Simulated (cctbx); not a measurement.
## From intensities to atoms

Cell a = 7.1350 Å, b = 7.1350 Å, c = 13.9780 Å, α = 90.00°, β = 90.00°, γ = 90.00°; space group I4_1/amd (no. 141, origin choice 1); content Bi4 Cu8 S16.

The data are simulated with cctbx, not measured: Mo Kα, λ = 0.71073 Å, to d = 0.75 Å, 50 % of the full sphere, strongest reflection 5000 counts, noise from counting, a 3 % proportional error and a noise floor of 15 counts (s.d.); no absorption.

Charge flipping in P1 on plain amplitudes to 0.8 Å, δ = 1.2 σ, 10 % of the reflections treated as weak, 200 cycles:

```text
cycle      R  skewness
    0  0.551     0.37
   16  0.379     4.96
   32  0.292     5.74
   48  0.290     5.79
   64  0.283     5.72
   80  0.289     5.69
   96  0.288     5.72
  112  0.289     5.75
  128  0.292     5.76
  144  0.301     5.58
  160  0.285     5.57
  176  0.278     5.53
  192  0.286     5.56
origin shift          correlation  skewness
 0.369  0.406  0.037      0.849      2.54
 0.121  0.663  0.039      0.829      1.56
 0.373  0.165  0.038      0.839      1.28
 0.121  0.914  0.038      0.855      4.83
taken: symmetry correlation 0.855, skewness 4.83
peak      x       y       z  mult  height/sigma
Q1    0.0000  0.0000  0.0000    4     20.2
Q2    0.0000  0.2500  0.6250    8     11.0
Q3    0.0000  0.0000  0.2629    8      5.5
Q4    0.0000  0.2543  0.3765   16      4.1
Q5    0.1953  0.1953  0.0000   16      3.5
Q6    0.0000  0.0000  0.4166    8      3.1
Q7    0.0000  0.1373  0.6938   16      2.0
Q8    0.1075  0.1422  0.7536   32      1.9
```

The origin is taken among those within 0.04 of the best correlation, by the skewness of the map.

Run time: 0.48 s on 1 thread of Arm Neoverse V2, on a shared host, peak memory 0.08 GiB.

**Question.** Which peaks are atoms, and which elements?

Heights go roughly as Z and multiplicities must add up to the content. First model: Q1 = Bi1 (4 in the cell, height 20.2), Q2 = Cu1 (8 in the cell, height 11.0) and Q4 = S1 (16 in the cell, height 4.1). Against the true structure, Q1 is Bi, Q2 is Cu and Q4 is S; the other peaks are not atoms.

Least squares on F², isotropic:

```text
Rint 0.053, 258 unique reflections to 0.75 A
cycle     R1     wR2    GooF  max shift (A)
   1  0.1940  0.3642  10.494   0.21205
   2  0.0201  0.0371   1.068   0.00020
final R1 0.0201 wR2 0.0371 GooF 1.068  parameters 5  data/parameter 51.6
atom        x        y        z      Ueq    occ   su(xyz)  su(Uiso or U11)
Bi1    0.00000  0.00000  0.00000   0.0043  1.000  0.00000  0.0001
Cu1    0.00000  0.25000  0.62500   0.0060  1.000  0.00000  0.0003
S1     0.00000  0.22799  0.36947   0.0082  1.000  0.00028  0.0004
difference map: max 1.62 min -1.89 rms 0.46
Q1    0.0000  0.0863  0.2141   16    1.67  2.40 A from S1
Q2    0.1735  0.2516  0.4789   32    1.64  1.97 A from S1
Q3    0.0467  0.2536  0.3792   32    1.39  0.40 A from S1
Q4    0.0000  0.2531  0.5900   16    1.33  0.49 A from Cu1
Q5    0.0000  0.1155  0.7313   16    1.32  1.77 A from Cu1
```

Anisotropic refinement:

```text
Rint 0.053, 258 unique reflections to 0.75 A
cycle     R1     wR2    GooF  max shift (A)
   1  0.0201  0.0371   1.083   0.00084
   2  0.0191  0.0357   1.042   0.00000
final R1 0.0191 wR2 0.0357 GooF 1.042  parameters 12  data/parameter 21.5
atom        x        y        z      Ueq    occ   su(xyz)  su(Uiso or U11)
Bi1    0.00000  0.00000  0.00000   0.0043  1.000  0.00000  0.0002
Cu1    0.00000  0.25000  0.62500   0.0061  1.000  0.00000  0.0006
S1     0.00000  0.22801  0.36953   0.0083  1.000  0.00028  0.0009
difference map: max 1.60 min -1.54 rms 0.45
Q1    0.1739  0.2520  0.4790   32    1.65  1.98 A from S1
Q2    0.0000  0.0890  0.2145   16    1.60  2.38 A from S1
Q3    0.0000  0.1164  0.7323   16    1.36  1.78 A from Cu1
Q4    0.1477  0.2101  0.1849   32    1.27  1.97 A from S1
Q5    0.0000  0.1547  0.3716   16    1.26  0.52 A from S1
Q6    0.0590  0.2315  0.8637   32    1.23  0.56 A from S1
```

**Reading.** The refinement ends at R1 = 0.0191, wR2 = 0.0357, GooF = 1.04, with difference density between -1.54 and 1.60 e/Å³. Every site matches the true model in element, within 0.001 Å r.m.s., up to an allowed shift of origin.

True model:

| atom | mult. | x | y | z | Ueq (Å²) |
| --- | --- | --- | --- | --- | --- |
| Bi1 | 4 | 0 | 1/2 | 1/4 | 0.0042 |
| Cu1 | 8 | 1/4 | 0 | 3/8 | 0.0060 |
| S1 | 16 | 0 | 0.7723 | 0.3695 | 0.0084 |

This is a model crystal, built by substitution and not relaxed, with assumed displacement parameters.

[Middle refinement cycles are left out of these outputs.]

[Logs are printed without paths, hosts, clocks, repeated set-up lines and the standing remarks that a program may print on its own settings, such as how far it seeks lower states.]
